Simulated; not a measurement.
# Simulated STM of Pb(311), part 3 of 3

Aim: Tersoff-Hamann images and vacuum spectra of Pb(311).

Plane-wave DFT, r2SCAN, built-in PAW (the session's first sound run).

So far, work function, upper face (eV): step 2 (relaxation) 3.95.

## 3. Images and spectra (continued)

Level of this step: plane-wave DFT, r2SCAN, built-in PAW; Tersoff-Hamann images.

Band density in the cb plane at fractional x = 0.091, with atoms of Pb within 0.2 Å of it.

Ten steps, logarithmic in the rise over the least value, from '0' (0.00 × 1e-3 Å⁻³) to '9' (1.59 × 1e-3 Å⁻³), each cell a mean:
```
23456667777776666678888777778888876542110000
34567777777766666678887667888888876543210000
45677777888777666677876668899988876543210000
45778888998876677667776678999988876543210000
46788888999876677766677788899888776543110000
46788889999877677766667778888887765432100000
45678889998888788776666777888877665432100000
35677888887788888777666778888887654321100000
34567778777788888777777889988987654321000000
23456777777788887777778899888888654321000000
23455677777888877677778998888788654211000000
12345678878888876566678999998787654211000000
12345678887878876556678999987787654321000000
12345678888778876666778899988877654321000000
12345678988888766677788888877777765432100000
23445677888887766677888877777888765432100000
```
Columns run along c (16.0 Å, from fractional 0.24 to 0.86 of the cell), rows up along b (6.1 Å). Atoms in or near the plane, at fractional coordinates: Pb at (0.38, 0.18), Pb at (0.62, 0.32).

Band density in the cb plane at fractional x = 0.091, with atoms of Pb within 0.2 Å of it.

Ten steps, logarithmic in the rise over the least value, from '0' (0.00 × 1e-3 Å⁻³) to '9' (9.80 × 1e-3 Å⁻³), each cell a mean:
```
34566788888777666668899988888999887643210000
34677888888777776678998888999999987653210000
45788999888888887778998889999999998653210000
46789999999999998778998889999999987653210000
56799999999998898877889899999999987643210000
46789999999998899877788888888888876543210000
46789999999888999876677777888888765432100000
45678999988888998876666778888887665432100000
34567888888888988877767789999987654321000000
23456788888999988877777899998998654211000000
22456778888999988887778998999898653211000000
12345688889999988888888999999898754211000000
12345689889989987777788999998998754321000000
12345689999989987777788999999988765321100000
12345689998888876667888888888888765432100000
23456778999887766667899988778888876542110000
```
Columns run along c (16.0 Å, from fractional 0.24 to 0.86 of the cell), rows up along b (6.1 Å). Atoms in or near the plane, at fractional coordinates: Pb at (0.38, 0.18), Pb at (0.62, 0.32).

Band density in the cb plane at fractional x = 0.091, with atoms of Pb within 0.2 Å of it.

Ten steps, logarithmic in the rise over the least value, from '0' (0.00 × 1e-2 Å⁻³) to '9' (3.75 × 1e-2 Å⁻³), each cell a mean:
```
24567788988887766678999888888888887643210000
34678899988877777678998888999999987653210000
45789999998888888778998889999999987653210000
46789999999988998878999889999999987653210000
56899989999998899877899888889999987643210000
56899988999988899877888888888888876543110000
46789999999888898876777777788888765432100000
45788999988888888776677788888888765432100000
35677888888888888777677899988988754321000000
34567788888888888777778999898898754321000000
23456788888999988777778998999898754321000000
22356788889899988777788999999898754321000000
12345789899989987777788999888898765321100000
12345789899989987777788899988888765432100000
12345789988899876677888888888888766432100000
23456788998998776677889888888888876543110000
```
Columns run along c (16.0 Å, from fractional 0.24 to 0.86 of the cell), rows up along b (6.1 Å). Atoms in or near the plane, at fractional coordinates: Pb at (0.38, 0.18), Pb at (0.62, 0.32).

By hand: a state at energy E under a flat barrier decays with κ = 0.512 √(barrier in eV) Å⁻¹. For the window at +0.05 V the mean barrier is 3.91 − (+0.03) = 3.89 eV, so κ = 1.01 Å⁻¹ for states at the zone centre; the fit gives 1.16 Å⁻¹. It is larger, as for states with momentum along the surface, which decay faster.

Over the biases and setpoints the corrugation runs from 0.54 to 1.00 Å.

## 4. The same run with other settings

A run with a changed input: it repeats the earlier run that gave the images with kpoints.mp_grid.grid from [18, 10, 1] to [5, 3, 1]; its output block differs too.

File input.yaml:

```yaml
crystal:
  lattice:
    - [3.50017857, -1.5e-09, 0.0]
    - [-1.7500892825, 5.8043895008, 0.0]
    - [0.0, 0.0, 25.954886934]
  atoms:
    - { symbol: Pb, position: [0.81818182, 0.63636364, 0.327491313] }
    - { symbol: Pb, position: [0.09090909, 0.18181818, 0.3849942086] }
    - { symbol: Pb, position: [0.3534965463, 0.7129430776, 0.4355306059] }
    - { symbol: Pb, position: [0.6204639656, 0.2507219371, 0.5008541609] }
    - { symbol: Pb, position: [0.8924825691, 0.7903975879, 0.5573186264] }
    - { symbol: Pb, position: [0.1496519757, 0.3185090192, 0.6190154654] }
    - { symbol: Pb, position: [0.4282314939, 0.8646429567, 0.6640852458] }
kpoints:
  mp_grid: { grid: [5, 3, 1] }
hamiltonian:
  xc: r2scan
scf:
  occupations: { method: fermi_dirac, width: 0.05 }
  convergence: { dr2_threshold: 1.0e-09 }
  n_extra_bands: 17
efield:
  axis: 3
  dipole_correction: true
  ramp_position: 0.97
  ramp_width: 0.06
output:
  band_densities: [{ e_range: [-0.4, 0] }, { e_range: [0, 0.4] }]
  write_potential: true
  write_density: true
  volumetric_format: npy
```

Launch:

```
$ dft run input.yaml --threads 4 --pin off --max-ram 6144MiB --backend cpu --events-out ev --progress --plain --runs-dir out
```

Numbers of over 12 decimals in the logs are rounded to 6 here.

What it wrote:

```text
[...]
Crystal: 7 atoms, lattice volume = 527.310 Å³
Basis set: ecut = 500 eV, 13389 PW (Γ), exchange–correlation on 108×180×768 points (64 copies of the dense FFT grid, shifted against one another)
Bands: 66, of which v1, the nominal top of the filled ones, is band 49 counted from 1 (48 counted from 0)
Symmetry: 1 space group operations
[...]
k-points: 8 of 15 (time reversal used)
[...]
SCF iter   1: F=—  HF=-83445.052285 eV  |F-HF|=—  |Δ(HF+E_count)|=         —  Δρ=4.47e-3  dr2=8.69e-2  dr2_τ=7.25e-3  ethr=1.77e-3  p=-0.006 e·Å  D=-2.17e-3 V/Å  ΔV_dip=0.06 eV  dr2_dipole=3.56e-6  V_vac-E_F(+/−)=3.77/3.72 eV  ⟨swp⟩=7.0  Hψ=2295  notcnv=0  defer=26
[...]
SCF iter  10: F=-83445.054508 eV  HF=-83445.054508 eV  |F-HF|=1.31e-10  |Δ(HF+E_count)|=   2.01e-9  Δρ=2.50e-7  dr2=5.64e-10  dr2_τ=2.49e-11  ethr=1.02e-12  p=-0.008 e·Å  D=-2.72e-3 V/Å  ΔV_dip=0.07 eV  dr2_dipole=2.97e-11  V_vac-E_F(+/−)=3.89/3.82 eV  ⟨swp⟩=13.6  Hψ=2560  notcnv=0
SCF 1 converged in 10 iterations: F = -83445.054508 eV  dr2 = 5.64e-10
[...]
SCF converged after 10 iterations
Free energy (F): -83445.054508 eV
[...]
Internal energy: -83445.023227 eV  (E = F + TS)
E sigma→0 (E₀):  -83445.038868 eV
Entropy (-TS):   -0.031280 eV (-4.469 meV/atom)
Fermi energy:    2.073102 eV
Dipole field:    D = -0.002718 V/Å  (p = -0.007920 e·Å, saw-weighted, corrected)
Work function:   Φ+ = 3.8892 eV   Φ− = 3.8187 eV
[...]
--- Band table (eV; the first three rows and the last of 8) ---
  k-point 0: bands = [... 45 lower, 0.3026, 0.7619, 1.4510, 2.6391, 2.9361, 4.1338, 5.0330, 5.4574, ... 13 higher]
  k-point 1: bands = [... 45 lower, 0.7728, 1.0452, 2.2029, 3.2491, 4.1383, 4.3283, 4.7689, 5.1766, ... 13 higher]
  k-point 2: bands = [... 45 lower, 0.7241, 1.1839, 1.5279, 2.1042, 2.2862, 2.7581, 3.1691, 3.6960, ... 13 higher]
  k-point 7: bands = [... 45 lower, -0.1205, 0.1670, 0.2384, 1.1243, 1.3968, 1.8376, 2.3995, 2.7198, ... 13 higher]
--- Band densities, each state counted as filled ---
  window                                       electrons  max residual (eV)  cut levels
  e_range: [-0.4, 0]                            0.800000             3.2e-6           0
  e_range: [0, 0.4]                             2.133333             3.5e-5           0
```

Run time: 26 s. Hardware: 4 threads of Arm Neoverse V2, shared host; peak memory 1.9 GiB.

```csv
quantity,this run,earlier run,difference
"work function, upper face (eV)",3.889,3.911,-0.022
"work function, lower face (eV)",3.819,3.870,-0.051
dipole along the normal (e·Å),-0.007920,-0.004638,-0.0033
decay constant at -0.4 V (Å⁻¹),1.153,1.125,0.028
"corrugation at -0.4 V, setpoint from 3.5 Å (Å)",1.054,0.9980,0.056
decay constant at +0.4 V (Å⁻¹),1.098,1.131,-0.033
"corrugation at +0.4 V, setpoint from 3.5 Å (Å)",0.8774,0.7549,0.12
```

What moves beyond 0.01 in its unit (for the dipole 0.5 % and 5e-5 e·Å, for corrugations under 0.1 Å a tenth of their size): dipole along the normal (-0.00328 e·Å), corrugation at +0.4 V, setpoint from 3.5 Å (+0.122 Å), corrugation at -0.4 V, setpoint from 3.5 Å (+0.0561 Å), work function, lower face (-0.0512 eV) and decay constant at +0.4 V (-0.0335 Å⁻¹), among others.

The change shows in the results, which are not taken further.

## 5. The same run with other settings

Another changed input: it repeats the earlier run that gave the images with scf.algorithm to density_mixing, scf.occupations.method from fermi_dirac to gaussian and scf.occupations.width from 0.05 to 0.01; its output block differs too.

input.yaml, as its differences from that of step 4:

```diff
@@ -14,3 +14,3 @@
 kpoints:
-  mp_grid: { grid: [5, 3, 1] }
+  mp_grid: { grid: [18, 10, 1] }
 hamiltonian:
@@ -18,5 +18,6 @@
 scf:
-  occupations: { method: fermi_dirac, width: 0.05 }
+  occupations: { method: gaussian, width: 0.01 }
   convergence: { dr2_threshold: 1.0e-09 }
   n_extra_bands: 17
+  algorithm: density_mixing
 efield:
```

What it wrote:

```text
[...]
Crystal: 7 atoms, lattice volume = 527.310 Å³
Basis set: ecut = 500 eV, 13389 PW (Γ), exchange–correlation on 108×180×768 points (64 copies of the dense FFT grid, shifted against one another)
Bands: 66, of which v1, the nominal top of the filled ones, is band 49 counted from 1 (48 counted from 0)
Symmetry: 1 space group operations
[...]
k-points: 92 of 180 (time reversal used)
[...]
SCF iter   1: F=—  HF=-83445.123270 eV  |F-HF|=—  |Δ(HF+E_count)|=         —  Δρ=4.47e-3  dr2=9.40e-2  dr2_τ=7.30e-3  ethr=1.77e-3  p=-0.006 e·Å  D=-2.17e-3 V/Å  ΔV_dip=0.06 eV  dr2_dipole=5.99e-4  V_vac-E_F(+/−)=3.73/3.67 eV  ⟨swp⟩=7.1  Hψ=25974  notcnv=0  defer=346
[...]
SCF iter  10: F=-83445.125146 eV  HF=-83445.125146 eV  |F-HF|=0.00e0  |Δ(HF+E_count)|=   1.22e-9  Δρ=1.61e-7  dr2=2.27e-10  dr2_τ=6.66e-12  ethr=1.02e-12  p=-0.004 e·Å  D=-1.52e-3 V/Å  ΔV_dip=0.04 eV  dr2_dipole=2.69e-11  V_vac-E_F(+/−)=3.90/3.86 eV  ⟨swp⟩=13.7  Hψ=29403  notcnv=0
SCF 1 converged in 10 iterations: F = -83445.125146 eV  dr2 = 2.27e-10
[...]
SCF converged after 10 iterations
Free energy (F): -83445.125146 eV
[...]
Internal energy: -83445.124892 eV  (E = F + TS)
E sigma→0 (E₀):  -83445.125019 eV
Entropy (-TS):   -0.000254 eV (-0.036 meV/atom)
Fermi energy:    2.079527 eV
Dipole field:    D = -0.001521 V/Å  (p = -0.004431 e·Å, saw-weighted, corrected)
Work function:   Φ+ = 3.9042 eV   Φ− = 3.8647 eV
[...]
--- Band table (eV; the first three rows and the last of 92) ---
  k-point 0: bands = [... 45 lower, 0.2470, 0.7272, 1.4216, 2.5820, 2.9033, 4.1186, 4.9975, 5.4311, ... 13 higher]
  k-point 1: bands = [... 45 lower, 0.2813, 0.9587, 1.3531, 2.6679, 3.0973, 3.9906, 5.3319, 5.4231, ... 13 higher]
  k-point 2: bands = [... 45 lower, 0.0253, 1.1127, 1.7353, 2.5864, 3.7541, 3.9967, 5.0579, 5.1046, ... 13 higher]
  k-point 91: bands = [... 45 lower, -0.4797, -0.3543, 0.0275, 0.5222, 2.1269, 2.3615, 2.9141, 3.2639, ... 13 higher]
--- Band densities, each state counted as filled ---
  window                                       electrons  max residual (eV)  cut levels
  e_range: [-0.4, 0]                            1.222222             4.6e-6           0
  e_range: [0, 0.4]                             1.366667             4.6e-4           0
```

It took 3.5 min on 4 threads; peak memory 4.8 GiB.

Numbers from this step:

* energy at zero smearing: -83445.1250 eV
* work function, upper face: 3.904 eV
* work function, lower face: 3.865 eV
* dipole along the normal: -0.004431 e·Å
* step between the vacuum levels: 0.03947 eV

Tip height over the top atom over a1 and a2. Constant current at the density 2.752e-05 e/Å^3, sample bias -0.4 V.

Values in Å, 12 rows by 16 columns, each cell a mean:
```
3.65 3.65 3.66 3.68 3.69 3.70 3.71 3.71 3.71 3.71 3.69 3.68 3.67 3.66 3.65 3.64
3.72 3.73 3.74 3.76 3.77 3.78 3.78 3.78 3.78 3.77 3.76 3.75 3.73 3.72 3.72 3.72
3.73 3.75 3.76 3.77 3.78 3.78 3.78 3.78 3.77 3.77 3.75 3.74 3.73 3.73 3.72 3.73
3.68 3.69 3.70 3.71 3.72 3.72 3.72 3.71 3.70 3.69 3.68 3.67 3.66 3.66 3.66 3.67
3.55 3.56 3.57 3.58 3.59 3.59 3.58 3.58 3.57 3.55 3.54 3.54 3.53 3.53 3.53 3.54
3.36 3.37 3.38 3.38 3.38 3.38 3.38 3.37 3.36 3.35 3.34 3.33 3.33 3.33 3.34 3.35
3.11 3.12 3.12 3.13 3.13 3.12 3.12 3.11 3.09 3.08 3.07 3.07 3.07 3.07 3.08 3.09
2.89 2.90 2.91 2.91 2.91 2.90 2.90 2.89 2.88 2.87 2.86 2.86 2.86 2.86 2.87 2.88
2.89 2.89 2.89 2.89 2.90 2.90 2.90 2.90 2.89 2.89 2.89 2.89 2.88 2.88 2.88 2.88
3.09 3.09 3.09 3.10 3.11 3.12 3.13 3.14 3.14 3.14 3.14 3.13 3.12 3.11 3.10 3.09
3.34 3.34 3.35 3.36 3.37 3.39 3.40 3.41 3.41 3.41 3.40 3.39 3.38 3.37 3.35 3.34
3.54 3.55 3.55 3.57 3.58 3.59 3.60 3.61 3.61 3.61 3.60 3.59 3.57 3.56 3.55 3.54
```
Columns: a1 from 0 to 0.963; rows upwards: a2 from 0 to 0.978.

Tip height over the top atom over a1 and a2. Constant current at the density 2.574e-05 e/Å^3, sample bias +0.4 V.

Ten even steps from '_' (3.03 Å) to '@' (3.77 Å):
```
############%%%%%%%%%%%%%%%%%%%%%%%%%%%%%%%%%%########
%%%%%%%%%%%%%%%%@@@@@@@@@@@@@@@@@@@@@@@@%%%%%%%%%%%%%%
%%%%%%@@@@@@@@@@@@@@@@@@@@@@@@@@@@@@@@@@@@@@@@%%%%%%%%
@@@@@@@@@@@@@@@@@@@@@@@@@@@@@@@@@@@@@@@@@@@@@@@@@@@@@@
@@@@@@@@@@@@@@@@@@@@@@@@@@@@@@@@@@@@@@@@@@@@@@@@@@@@@@
%%%%@@@@@@@@@@@@@@@@@@@@@@@@@@@@@@@@@@@@%%%%%%%%%%%%%%
%%%%%%%%%%%%@@@@@@@@@@@@@@@@@@%%%%%%%%%%%%%%%%%%%%%%%%
######%%%%%%%%%%%%%%%%%%%%%%%%%%%%####################
**################################********************
++++**************************++++++++++++++++++++++++
==========++++++++++==================================
----------------------------------::::::::::::::------
::::::::::::::::::::::::::............................
......................______________________________..
______________________________________________________
______________________________________________________
______________________________________________________
......................................................
::::::::::::::::::::::----------------------------::::
==----------==========================================
++++++++++++++++++++++++++**************++++++++++++++
********************######################************
####################%%%%%%%%%%%%%%%%%%%%##############
```
Columns: a1 from 0 to 0.963; rows upwards: a2 from 0 to 0.978.

```csv
quantity,this run,earlier run,difference
"work function, upper face (eV)",3.904,3.911,-0.0071
"work function, lower face (eV)",3.865,3.870,-0.0052
dipole along the normal (e·Å),-0.004431,-0.004638,2.1e-4
decay constant at -0.4 V (Å⁻¹),1.125,1.125,-1.1e-4
"corrugation at -0.4 V, setpoint from 3.5 Å (Å)",0.9830,0.9980,-0.015
decay constant at +0.4 V (Å⁻¹),1.131,1.131,4.0e-4
"corrugation at +0.4 V, setpoint from 3.5 Å (Å)",0.7381,0.7549,-0.017
```

What moves beyond 0.01 in its unit (for the dipole 0.5 % and 5e-5 e·Å, for corrugations under 0.1 Å a tenth of their size): dipole along the normal (+0.000207 e·Å), corrugation at +0.4 V, setpoint from 3.5 Å (-0.0168 Å) and corrugation at -0.4 V, setpoint from 3.5 Å (-0.015 Å).

## 6. Results

```yaml
work_function: 3.91 eV
filled_states_sample_bias_minus_0p05_v_setpoint_the_mean_density_at_3p5_a: corrugation 0.83 Å, highest over Pb
filled_states_sample_bias_minus_0p4_v_setpoint_the_mean_density_at_3p5_a: corrugation 1.00 Å, highest over Pb
filled_states_sample_bias_minus_1p2_v_setpoint_the_mean_density_at_3p5_a: corrugation 0.77 Å, highest over Pb
empty_states_sample_bias_plus_0p05_v_setpoint_the_mean_density_at_3p5_a: corrugation 0.54 Å, highest over Pb
empty_states_sample_bias_plus_0p4_v_setpoint_the_mean_density_at_3p5_a: corrugation 0.75 Å, highest over Pb
empty_states_sample_bias_plus_1p2_v_setpoint_the_mean_density_at_3p5_a: corrugation 0.78 Å, highest over Pb
```

The bright spots lie over Pb in the filled states and over Pb in the empty states, with corrugations from 0.54 to 1.00 Å. Between 3 and 5 Å the density falls as exp(−2κz) with κ from 1.06 to 1.16 Å⁻¹, so the current drops by a factor of 8.3 to 10 per ångström. On this stepped face the corrugation is mostly the profile of the step. Windows of 0.1 eV or less hold few states of the mesh, so their images are sensitive to sampling. The Tersoff-Hamann model takes an s-wave tip and leaves out forces between tip and sample. The in-plane cell was held at the value typed in, not relaxed. Spin-orbit coupling is left out, which matters for the bands of elements this heavy.

[Logs are printed without paths, hosts, clocks, repeated set-up lines and the standing remarks that a program may print on its own settings, such as how far it seeks lower states.]

[Hosts, paths, dates, database ids (printed as entryN), source tags and the programs' standing remarks are cut or masked in the printed files.]
